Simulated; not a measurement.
# The substitutional impurity Ge_Ga in GaN (F-43m) at charge +1

How does the lattice of GaN (F-43m) respond to Ge_Ga at charge +1, and which states lie at the filling edge? The model is a cell of 54 host atoms with 1 Ga taken out and 1 Ge put in.

Method: plane-wave PAW DFT, r2SCAN; relaxation of all atoms of a supercell at fixed charge in a uniform background; PAW set soft_1.

## 1. Starting point

The cell holds 54 atoms: 26 Ga, 27 N and 1 Ge. Its edges and angles: a = 9.542 Å, b = 9.542 Å, c = 9.542 Å, α = 60.0°, β = 60.0°, γ = 60.0°. It derives from GaN (space group F-43m). Nearest the centre at fractional (0.333, 0.667, 0.667): Ge35 at 0.00 Å, N30 at 1.95 Å, N18 at 1.95 Å, N34 at 1.95 Å, N36 at 1.95 Å, Ga33 at 3.18 Å, Ga17 at 3.18 Å, Ga29 at 3.18 Å. The cell carries charge +1.

As a file:

```xyz
54
Lattice="0.0000 6.7473 6.7473 6.7473 0.0000 6.7473 6.7473 6.7473 0.0000" Properties=species:S:1:pos:R:3 pbc="T T T"
Ga    0.0000    0.0000    0.0000
N     1.1245    1.1245    1.1245
Ga    2.2491    2.2491    0.0000
N     3.3736    3.3736    1.1245
Ga    4.4982    4.4982    0.0000
N     5.6227    5.6227    1.1245
Ga    2.2491    0.0000    2.2491
N     3.3736    1.1245    3.3736
Ga    4.4982    2.2491    2.2491
N     5.6227    3.3736    3.3736
Ga    6.7473    4.4982    2.2491
N     7.8718    5.6227    3.3736
Ga    4.4982    0.0000    4.4982
N     5.6227    1.1245    5.6227
Ga    6.7473    2.2491    4.4982
N     7.8718    3.3736    5.6227
Ga    8.9964    4.4982    4.4982
N    10.1209    5.6227    5.6227
Ga    0.0000    2.2491    2.2491
N     1.1245    3.3736    3.3736
Ga    2.2491    4.4982    2.2491
N     3.3736    5.6227    3.3736
Ga    4.4982    6.7473    2.2491
N     5.6227    7.8718    3.3736
Ga    2.2491    2.2491    4.4982
N     3.3736    3.3736    5.6227
Ga    4.4982    4.4982    4.4982
N     5.6227    5.6227    5.6227
Ga    6.7473    6.7473    4.4982
N     7.8718    7.8718    5.6227
Ga    4.4982    2.2491    6.7473
N     5.6227    3.3736    7.8718
Ga    6.7473    4.4982    6.7473
N     7.8718    5.6227    7.8718
Ge    8.9964    6.7473    6.7473
N    10.1209    7.8718    7.8718
Ga    0.0000    4.4982    4.4982
N     1.1245    5.6227    5.6227
Ga    2.2491    6.7473    4.4982
N     3.3736    7.8718    5.6227
Ga    4.4982    8.9964    4.4982
N     5.6227   10.1209    5.6227
Ga    2.2491    4.4982    6.7473
N     3.3736    5.6227    7.8718
Ga    4.4982    6.7473    6.7473
N     5.6227    7.8718    7.8718
Ga    6.7473    8.9964    6.7473
N     7.8718   10.1209    7.8718
Ga    4.4982    4.4982    8.9964
N     5.6227    5.6227   10.1209
Ga    6.7473    6.7473    8.9964
N     7.8718    7.8718   10.1209
Ga    8.9964    8.9964    8.9964
N    10.1209   10.1209   10.1209
```

Screening for the image-charge correction: ε∞ = 6.00, ε0 = 10.56, computed on the host (DFPT, PBEsol, on the r2SCAN cell), and a cell off the functional's own equilibrium shifts the ionic part.

The cell's shortest repeat is 9.5 Å.

## 2. Relaxation, r2SCAN

Each atom starts 0.05 Å or so off its site in a random direction: a symmetric start keeps its symmetry, and would miss off-centre moves and Jahn–Teller distortions. Forces are taken on a 2×2×2 shifted mesh. The cell holds 1 electron fewer than the neutral one, with a uniform background that keeps it neutral on the whole.

Input file qp1.relax/input.yaml:

```yaml
crystal:
  lattice:
    - [0.0, 2.24909694, 2.24909694]
    - [2.24909694, 0.0, 2.24909694]
    - [2.24909694, 2.24909694, 0.0]
  atoms:
    - { symbol: Ga, position: [0.0, 0.0, 0.0] }
    - { symbol: "N", position: [0.25, 0.25, 0.25] }
  supercell: [3, 3, 3]
  defects: [{ substitution: { at: 34, symbol: Ge } }]
total_charge: 1
basis:
  ecutwfc: 500
  xc_grid: 2
hamiltonian:
  xc: r2scan
  pseudopotentials: { kind: paw, paw: { folder: soft_1 } }
kpoints:
  mp_grid: { grid: [2, 2, 2], shift: [0.5, 0.5, 0.5] }
scf:
  occupations: { method: fixed }
  max_iter: 60
output:
  forces: true
  charged_corrections:
    epsilon: 6.0
    static_epsilon: 10.56
    defect_position: [0.333333, 0.666667, 0.666667]
relax:
  f_tol: 0.02
  max_steps: 60
  random_displacement: { amplitude: 0.05, seed: 7186 }
checkpoint:
  write: "../qp1.relax.run"
  compress: false
  write_wavefunctions: false
  write_every: 100000
```

On the command line:

```console
dft run input.yaml --threads 8 --pin off --max-ram 18841MiB --backend cpu --events-out ev --progress --plain --runs-dir out
```

Numbers of over 12 decimals in the logs are rounded to 6 here.

The program printed:

```text
[... repeated set-up lines and file paths are left out, and long positions are rounded to six places ...]
Engine: dft, aarch64-unknown-linux-gnu
Pseudopotentials: kind: paw
Pseudopotential: Ga, paw, valence charge 13, recommended cutoff 500 eV (meta_gga), soft_1/Ga.paw
Pseudopotential: N, paw, valence charge 5, recommended cutoff 500 eV (meta_gga), soft_1/N.paw
Pseudopotential: Ge, paw, valence charge 14, recommended cutoff 500 eV (meta_gga), soft_1/Ge.paw
Functional definition: r2SCAN
  parameter k0 = 0.174
  parameter k1 = 0.065
  parameter a1 = 4.9479
  exchange = r2scan_x(k0 = k0, k1 = k1, a1 = a1)
  correlation = r2scan_c
Crystal: 54 atoms, lattice volume = 614.353 Å³
Basis set: ecut = 500 eV, 15593 PW (Γ), exchange–correlation on 144×144×144 points (8 copies of the dense FFT grid, shifted against one another)
Bands: 297, of which v1, the nominal top of the filled ones, is band 243 counted from 1 (242 counted from 0)
Symmetry: 1 space group operations
k-points: 4 of 8 (time reversal used)
Non-local potential: Ga, projectors of the file, l = 0: 2, l = 1: 2, l = 2: 3, l = 3: 1
Non-local potential: N, projectors of the file, l = 0: 2, l = 1: 2, l = 2: 1
Non-local potential: Ge, projectors of the file, l = 0: 2, l = 1: 2, l = 2: 3, l = 3: 1
PAW form: soft (Blöchl's): semilocal exchange-correlation on the pseudo side does not see the compensation charge
PAW frozen core: Ga, regenerated for the run's functional (the file was generated under x = pbe(κ = 0.804, μ = 0.219515), c = pbe(β = 0.066725))
PAW frozen core: N, regenerated for the run's functional (the file was generated under x = pbe(κ = 0.804, μ = 0.219515), c = pbe(β = 0.066725))
PAW frozen core: Ge, regenerated for the run's functional (the file was generated under x = pbe(κ = 0.804, μ = 0.219515), c = pbe(β = 0.066725))
PAW one-centre angular grid: Ga, 590 points (default); XC on 160 Gauss nodes
PAW one-centre angular grid: N, 302 points (default); XC on 160 Gauss nodes
PAW one-centre angular grid: Ge, 590 points (default); XC on 160 Gauss nodes
Initial density: superposition of atomic densities (chi_scale 0.1, normalization cell, long waves kept (reshape's long-wave potential 0.09 eV rms))
Initial wavefunctions: pseudopotential atomic-orbital guess
Functional: x = r2scan, c = r2scan; τ floored in thin density (d = 2e-4 eV/Å³)
SCF iter   1: F=—  HF=-113299.261219 eV  |F-HF|=—  |Δ(HF+E_count)|=         —  Δρ=1.22e-1  dr2=7.32e1  dr2_τ=7.66e0  ethr=3.10e-3  ⟨swp⟩=4.0  Hψ=4064  notcnv=0  defer=197
preconditioner: auto → Resta (q_TF=auto, 2.624 Å⁻¹)  ε∞=4.3  [insulator: Δε(μ)=3.313 eV  Ē_g=18.180 eV  n_scr=168 (ndim 8)  ℏωp=33.0 eV  f_vac=0.000  ε∞_Penn≈4.3]
SCF iter   2: F=—  HF=-113282.801791 eV  |F-HF|=—  |Δ(HF+E_count)|=    1.65e1  Δρ=5.33e-2  dr2=1.02e1  dr2_τ=1.02e0  ethr=3.10e-3  ⟨swp⟩=3.0  Hψ=2274  notcnv=0  defer=208
SCF iter   3: F=—  HF=-113283.340867 eV  |F-HF|=—  |Δ(HF+E_count)|=   5.39e-1  Δρ=1.83e-2  dr2=1.63e0  dr2_τ=1.07e-1  ethr=2.09e-3  ⟨swp⟩=2.0  Hψ=1317  notcnv=0  defer=201
SCF iter   4: F=—  HF=-113283.223290 eV  |F-HF|=—  |Δ(HF+E_count)|=   1.18e-1  Δρ=4.23e-3  dr2=6.52e-2  dr2_τ=2.77e-3  ethr=3.35e-4  ⟨swp⟩=3.8  Hψ=1982  notcnv=0  defer=208
SCF iter   5: F=—  HF=-113283.269386 eV  |F-HF|=—  |Δ(HF+E_count)|=   4.61e-2  Δρ=1.41e-3  dr2=1.15e-2  dr2_τ=9.30e-4  ethr=1.34e-5  ⟨swp⟩=3.0  Hψ=2283  notcnv=0  defer=208
SCF iter   6: F=—  HF=-113283.259840 eV  |F-HF|=—  |Δ(HF+E_count)|=   9.55e-3  Δρ=3.59e-4  dr2=8.47e-4  dr2_τ=4.22e-5  ethr=2.37e-6  ⟨swp⟩=3.0  Hψ=1983  notcnv=0  defer=208
SCF iter   7: F=—  HF=-113283.260130 eV  |F-HF|=—  |Δ(HF+E_count)|=   2.90e-4  Δρ=1.43e-4  dr2=9.38e-5  dr2_τ=1.07e-5  ethr=1.74e-7  ⟨swp⟩=2.0  Hψ=1940  notcnv=0  defer=208
SCF iter   8: F=—  HF=-113283.260153 eV  |F-HF|=—  |Δ(HF+E_count)|=   2.35e-5  Δρ=5.45e-5  dr2=1.38e-5  dr2_τ=6.37e-7  ethr=1.93e-8  ⟨swp⟩=2.0  Hψ=1971  notcnv=0  defer=208
SCF iter   9: F=-113283.260157 eV  HF=-113283.260159 eV  |F-HF|=1.91e-6  |Δ(HF+E_count)|=   5.94e-6  Δρ=2.16e-5  dr2=2.86e-6  dr2_τ=2.74e-7  ethr=2.06e-9  ⟨swp⟩=4.0  Hψ=3436  notcnv=0
SCF 1 converged in 9 iterations: F = -113283.260157 eV  dr2 = 2.86e-6
  greatest PAW one-centre occupation: 0.998 electrons in one spin orbital (limit 2), on the Ge atom at site 34 (counted from 0), in its partial waves of l = 2
relax step   1: F+E_penalty+E_count = -113283.26015748 eV  Δ(F+E_penalty+E_count) = +0.000e0 eV  max|allowed force component| = 2.199e0 eV/Å  Δτ_max = 0.0000 Å  (9 SCF iters, dr2 threshold 1.00e-5 eV, accepted)
[... the SCF cycles and remarks between the steps are left out from here to the last step ...]
relax step   2: F+E_penalty+E_count = -113284.64469823 eV  Δ(F+E_penalty+E_count) = -1.385e0 eV  max|allowed force component| = 1.306e0 eV/Å  Δτ_max = 0.0581 Å  (6 SCF iters, dr2 threshold 1.00e-4 eV, accepted)
relax step   3: F+E_penalty+E_count = -113285.08047577 eV  Δ(F+E_penalty+E_count) = -4.358e-1 eV  max|allowed force component| = 6.578e-2 eV/Å  Δτ_max = 0.0576 Å  (6 SCF iters, dr2 threshold 1.00e-4 eV, accepted)
SCF iter   1: F=—  HF=-113285.081073 eV  |F-HF|=—  |Δ(HF+E_count)|=         —  Δρ=3.93e-4  dr2=5.25e-4  dr2_τ=1.55e-3  ethr=1.44e-6  ⟨swp⟩=2.5  Hψ=2350  notcnv=0  defer=208
SCF iter   2: F=—  HF=-113285.081319 eV  |F-HF|=—  |Δ(HF+E_count)|=   2.46e-4  Δρ=1.93e-4  dr2=1.03e-4  dr2_τ=3.60e-6  ethr=1.08e-7  ⟨swp⟩=2.0  Hψ=2246  notcnv=0  defer=208
SCF iter   3: F=—  HF=-113285.081313 eV  |F-HF|=—  |Δ(HF+E_count)|=   5.86e-6  Δρ=4.09e-5  dr2=6.68e-6  dr2_τ=6.91e-7  ethr=2.11e-8  ⟨swp⟩=2.0  Hψ=1965  notcnv=0  defer=193
SCF iter   4: F=—  HF=-113285.081273 eV  |F-HF|=—  |Δ(HF+E_count)|=   4.01e-5  Δρ=1.45e-5  dr2=1.01e-6  dr2_τ=5.35e-8  ethr=1.37e-9  ⟨swp⟩=2.0  Hψ=1967  notcnv=0  defer=193
SCF iter   5: F=—  HF=-113285.081274 eV  |F-HF|=—  |Δ(HF+E_count)|=   1.26e-7  Δρ=6.05e-6  dr2=2.20e-7  dr2_τ=1.38e-8  ethr=2.08e-10  ⟨swp⟩=2.0  Hψ=1967  notcnv=0  defer=193
SCF iter   6: F=-113285.081274 eV  HF=-113285.081274 eV  |F-HF|=2.21e-9  |Δ(HF+E_count)|=   5.06e-9  Δρ=1.58e-6  dr2=1.65e-8  dr2_τ=1.43e-9  ethr=2.06e-11  ⟨swp⟩=4.0  Hψ=3776  notcnv=0
SCF 4 converged in 6 iterations: F = -113285.081274 eV  dr2 = 1.65e-8
relax step   4: F+E_penalty+E_count = -113285.08127354 eV  Δ(F+E_penalty+E_count) = -7.978e-4 eV  max|allowed force component| = 3.173e-3 eV/Å  Δτ_max = 0.0047 Å  (6 SCF iters, accepted)
NSCF: frozen V_eff on 4 k-points
the band table was solved once a step of the walk had ended and its energy, with any forces and stress, was formed, with the checks that follow a solve (4591 applications of the Hamiltonian). They found nothing against the state; [...]
iter 1 solved again at ethr=3.39e-12 eV; its pass at ethr=3.10e-3 eV (dr2=1.65e-8 eV) is discarded
SCF iter   1: F=—  HF=-113285.081274 eV  |F-HF|=—  |Δ(HF+E_count)|=         —  Δρ=1.58e-6  dr2=1.65e-8  dr2_τ=1.43e-9  ethr=3.39e-12  ⟨swp⟩=2.8  Hψ=4175  notcnv=0
SCF iter   2: F=-113285.081274 eV  HF=-113285.081274 eV  |F-HF|=3.17e-9  |Δ(HF+E_count)|=   4.05e-9  Δρ=9.17e-7  dr2=5.79e-9  dr2_τ=1.90e-10  ethr=3.39e-12  ⟨swp⟩=3.0  Hψ=3104  notcnv=0
SCF 5 converged in 2 iterations: F = -113285.081274 eV  dr2 = 5.79e-9
NSCF: frozen V_eff on 4 k-points
the band table was solved once a step of the walk had ended and its energy, with any forces and stress, was formed, with the checks that follow a solve (3587 applications of the Hamiltonian). They found nothing against the state; [...]
SCF converged after 2 iterations
Free energy (F): -113285.081274 eV
Harris-Foulkes:  -113285.081274 eV  (|F-HF|=3.17e-9)
Internal energy: -113285.081274 eV  (E = F + TS)
E sigma→0 (E₀):  -113285.081274 eV
Fermi energy:    9.395118 eV
--- Per-component energies (eV) ---
  E_band       = -503.643080
  E_kinetic    = 6458.285349
  E_local      = -38814.553748  (includes V_loc(G=0)·N_el)
  E_nonlocal   = -1121.772698
  E_hartree    = 24317.080933
  E_xc         = -3125.417538
  E_vxc        = -3775.819508  (∫ρ·V_xc dr)
  E_paw        = -57838.676333  (= ΣΔE_a)
  E_vpaw       = -12089.855318  (= ΣTr[D̂ρ^β])
  E_aug_tail   = 0.000448  (compensation charges beyond the density's cutoff)
  E_vtau       = 205.910003  (kinetic-family band-sum trace: ∫τ·v_τ [+ j·A + Jᵃ·Aᵃ] dr)
  E_ewald      = -43141.163978
  E_core_change = -18.863709  (= ΣΔE_core)
  E_smearing   = -0.000000  (= −TS)
  E_closure    = -0.000000  (closes the sum)
  E_deformation_potential = 18.115928  (in the stress; not in F)
  Σ components = -113285.081274   (vs F -113285.081274, Δ=0.00e0)
--- Forces (eV/Å), atoms counted from 1 ---
  atom   1  Ga    -0.00042073     0.00012026     0.00003081
  atom   2  N      0.00037086    -0.00062488    -0.00077427
  [... 14 atoms left out ...]
  atom  17  Ga    -0.00026917    -0.00044379    -0.00033701
  atom  18  N      0.00202719    -0.00218055    -0.00320207
  [... 6 atoms left out ...]
  atom  25  Ga     0.00038220     0.00074438    -0.00082815
  [... 3 atoms left out ...]
  atom  29  Ga    -0.00043221     0.00009347    -0.00044941
  atom  30  N     -0.00266836     0.00238840    -0.00277438
  [... 2 atoms left out ...]
  atom  33  Ga    -0.00064498    -0.00017807     0.00013215
  atom  34  N     -0.00269980    -0.00299194     0.00205783
  atom  35  Ge    -0.00040331    -0.00076475    -0.00051192
  atom  36  N      0.00267479     0.00280412     0.00278445
  [... 10 atoms left out ...]
  atom  47  Ga    -0.00052936     0.00068839     0.00015476
  [... 7 atoms left out ...]
  max |Σ_I F_I| component: 5.00e-3 eV/Å
--- Charged-cell corrections in eV (Makov–Payne, q = +1.000 e, ε = 10.560) ---
  F (periodic)     = -113285.081274  (uncorrected; the corrections below are reported, never added to it)
  E_corr1          = +0.231646  (monopole, q²α_M/2εL)
  F Makov-Payne    = -113284.849628  (F + E_corr1; no measured alignment; for a localised charge, not one spread in a band: unchecked)
  no potential alignment in this run, which stands beside a crystal: run the host's input off dft write-host-input, and read the two finished runs by dft place-levels (neither reads a slab, a wire or a sheet, whose cell leaves a vacuum)
--- Band table (eV) ---
  k-point 0: bands = ["-15.4417", "-15.4415", "-15.4415", "-15.3226", [... 289 left out ...] "18.6189", "18.9043", "18.9669", "19.7656"]
  k-point 1: bands = ["-15.4417", "-15.4415", "-15.4414", "-15.3226", [... 289 left out ...] "18.4584", "18.4887", "19.1007", "19.2202"]
  [... further k-points left out ...]
--- Relaxed structure (4 steps of the walk, 4 accepted, 0 SCFs on fresh bases) ---
  F+E_penalty+E_count = -113285.08127354 eV   max|allowed force component| = 3.173e-3 eV/Å
  atoms:
    - { symbol: Ga, position: [-0.000986, 0.001142, 0.000621] }
    - { symbol: N, position: [0.082822, 0.083993, 0.083478] }
    [... 14 atoms left out ...]
    - { symbol: Ga, position: [-0.000650, 0.666011, 0.665505] }
    - { symbol: N, position: [0.090634, 0.748051, 0.747535] }
    [... 6 atoms left out ...]
    - { symbol: Ga, position: [0.331537, 0.333834, 0.002882] }
    [... 3 atoms left out ...]
    - { symbol: Ga, position: [0.331527, 0.333834, 0.665497] }
    - { symbol: N, position: [0.413566, 0.425115, 0.747533] }
    [... 2 atoms left out ...]
    - { symbol: Ga, position: [0.331523, 0.666017, 0.333324] }
    - { symbol: N, position: [0.413567, 0.748050, 0.424603] }
    - { symbol: Ge, position: [0.332836, 0.667314, 0.666803] }
    - { symbol: N, position: [0.413571, 0.748055, 0.747537] }
    [... 10 atoms left out ...]
    - { symbol: Ga, position: [0.668918, 0.333835, 0.665499] }
    [... 7 atoms left out ...]
```

It took 2.4 min on 8 threads of Arm Neoverse V2, shared host; peak memory 4.9 GiB; 19 min of CPU time.

The steps of the relaxation:

```
step  energy less that of the first step (eV)  largest force component (eV/Å)
   1                                   0.0000                          2.1994
   2                                  -1.3845                          1.3058
   3                                  -1.8203                          0.0658
   4                                  -1.8211                          0.0032
```

The atoms that moved most (Å, from the sites as typed, ahead of the random displacement, the mean shift of all atoms taken out):

```
atom      dx      dy      dz  length
 N18  -0.035   0.035   0.035   0.061
 N34   0.035   0.035  -0.035   0.061
 N30   0.035  -0.035   0.035   0.061
 N36  -0.035  -0.035  -0.035   0.061
Ga29  -0.010  -0.018  -0.010   0.022
Ga33  -0.010  -0.010  -0.018   0.022
Ga17  -0.018  -0.010  -0.010   0.022
Ga13   0.010   0.018  -0.010   0.022
```

The largest force component ends at 0.0032 eV/Å, within the tolerance of 0.02 eV/Å. The energy fell by 1.82 eV, counted from the randomly displaced start.

Neighbours of Ge35 at the end:

```
atom  distance (Å)
 N30         1.887
 N34         1.887
 N18         1.887
 N36         1.887
Ga51         3.195
 Ga5         3.195
Ga25         3.195
Ga47         3.195
Ga21         3.195
Ga13         3.195
Ga31         3.195
Ga33         3.195
Ga23         3.195
Ga17         3.195
Ga29         3.195
Ga53         3.195
```

## 3. Outcome

```json
{"charge": "+1", "total moment": "none, the run has no spin polarisation", "energy gained in the first finished relaxation of this state as set up": "1.82 eV, from the randomly displaced start", "largest displacement from the ideal sites": "0.06 Å", "neighbours of Ge35": "N 1.89, N 1.89, N 1.89, N 1.89, Ga 3.19, Ga 3.19, Ga 3.19, Ga 3.19, Ga 3.19, Ga 3.19, Ga 3.19, Ga 3.19, Ga 3.19, Ga 3.19 Å", "move of Ge35 off its site": "0.00 Å"}
```

What this shows: At charge +1 the cell relaxes by 1.82 eV from its start (a figure that depends in part on that start) in its first finished relaxation; after the last one (r2SCAN) atoms stand up to 0.06 Å from the ideal sites. The energy fell by 1.821 eV from the randomly displaced start; against the sites as typed, N18 ends farthest off, by 0.06 Å, once the mean shift is taken out. The character of the states at the filling edge was not obtained, because no run with that analysis finished for this charge. What this leaves open: r2SCAN makes the gap too small and tends to spread out bound carriers.

[Logs are printed without paths, hosts, clocks, repeated set-up lines and the standing remarks that a program may print on its own settings, such as how far it seeks lower states.]

[Hosts, paths, dates, database ids (printed as entryN), source tags and the programs' standing remarks are cut or masked in the printed files.]

[A defect's name tells the site on which it was built; relaxed atoms can leave that site.]

[For some hosts the program warned that the k-mesh of the response run may be too coarse for force constants and the static dielectric constant; such warnings are not shown here.]
